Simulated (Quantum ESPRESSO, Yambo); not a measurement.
A series of runs on SnS2 (1T monolayer).

The cell holds 3 atoms: 1 Sn and 2 S. Its edges and angles: a = 3.705 Å, b = 3.705 Å, c = 15.000 Å, α = 90.0°, β = 90.0°, γ = 120.0°. Vacuum lies along c.

```xyz
3
Lattice="3.7050 0.0000 0.0000 -1.8525 3.2086 0.0000 0.0000 0.0000 15.0000" Properties=species:S:1:pos:R:3
Sn    0.0000    0.0000    7.5000
S     0.0000    2.1391    8.9803
S     1.8525    1.0695    6.0197
```

The structure was relaxed with PBE. The runs that relaxed it are not among those shown.

Binding of the lowest exciton below the direct gap on several meshes. Program: Yambo 5.3.0.

```csv
run,100 / in-plane k points,binding (eV)
21×21×1,0.2268,0.955
18×18×1,0.3086,0.946
12×12×1,0.6944,0.966
9×9×1,1.235,1.062
6×6×1,2.778,1.153
```

Fit the values against 100 / in-plane k points by a straight line and predict the withheld run, 15×15×1 (100 / in-plane k points = 0.4444). How good is the prediction?

Least squares: the means are x = 1.048 and y = 1.017 eV; Σ(x − x̄)(y − ȳ) = 0.3659 and Σ(x − x̄)² = 4.373, so the slope is 0.08367.

binding: 0.929 +0.0837 x eV, with an r.m.s. residual of 0.017 eV. It predicts 0.966 eV; the run gave 0.967 eV, a miss of +0.001 eV, 0 % of the range of the series. The miss is well under the scatter of the fit, which is partly luck.

With all rows in place the slope between neighbours lies between -0.1015 and +0.1775, so the series is no line and its intercept is not to be trusted.

Limits: not at the basis limit; no spin-orbit coupling.

Measured cost of this study's runs, whether or not they are used above (PBE, SnS2, 3 atoms, cutoff 84 Ry), on shared hosts:

| program | run | k-mesh | bands | hardware | wall time |
| --- | --- | --- | --- | --- | --- |
| Quantum ESPRESSO's pw.x | SCF | 9×9×1 | – | 8 MPI ranks of Intel Xeon 6975P-C (Granite Rapids) | 12 s |
| Quantum ESPRESSO's pw.x | states at fixed density | 9×9×1 | 38 | 8 MPI ranks of Intel Xeon 6975P-C (Granite Rapids) | 5.7 s |
| Quantum ESPRESSO's pw.x | states at fixed density | 12×12×1 | 38 | 8 MPI ranks of Intel Xeon 6975P-C (Granite Rapids) | 13 s |
| Quantum ESPRESSO's pw.x | states at fixed density | 15×15×1 | 38 | 8 MPI ranks of Intel Xeon 6975P-C (Granite Rapids) | 20 s |
| Quantum ESPRESSO's pw.x | states at fixed density | 18×18×1 | 38 | 8 MPI ranks of Intel Xeon 6975P-C (Granite Rapids) | 24 s |
| Quantum ESPRESSO's pw.x | states at fixed density | 21×21×1 | 38 | 8 MPI ranks of Intel Xeon 6975P-C (Granite Rapids) | 29 s |

Each time is that of one step. Some steps read the files of earlier runs, which need not all be listed here.

[Paths, hosts, dates, memory and timing lines, banners, echoed tables and standing remarks are left out of the program output.]

[Logs are printed without paths, hosts, clocks, repeated set-up lines and the standing remarks that a program may print on its own settings, such as how far it seeks lower states.]

[Runs of the session that timed out or met a known fault of the program may be left out.]

[Hosts, paths, dates, database ids (printed as entryN), source tags and the programs' standing remarks are cut or masked in the printed files.]

[This study's Quantum ESPRESSO runs used version 7.5.]
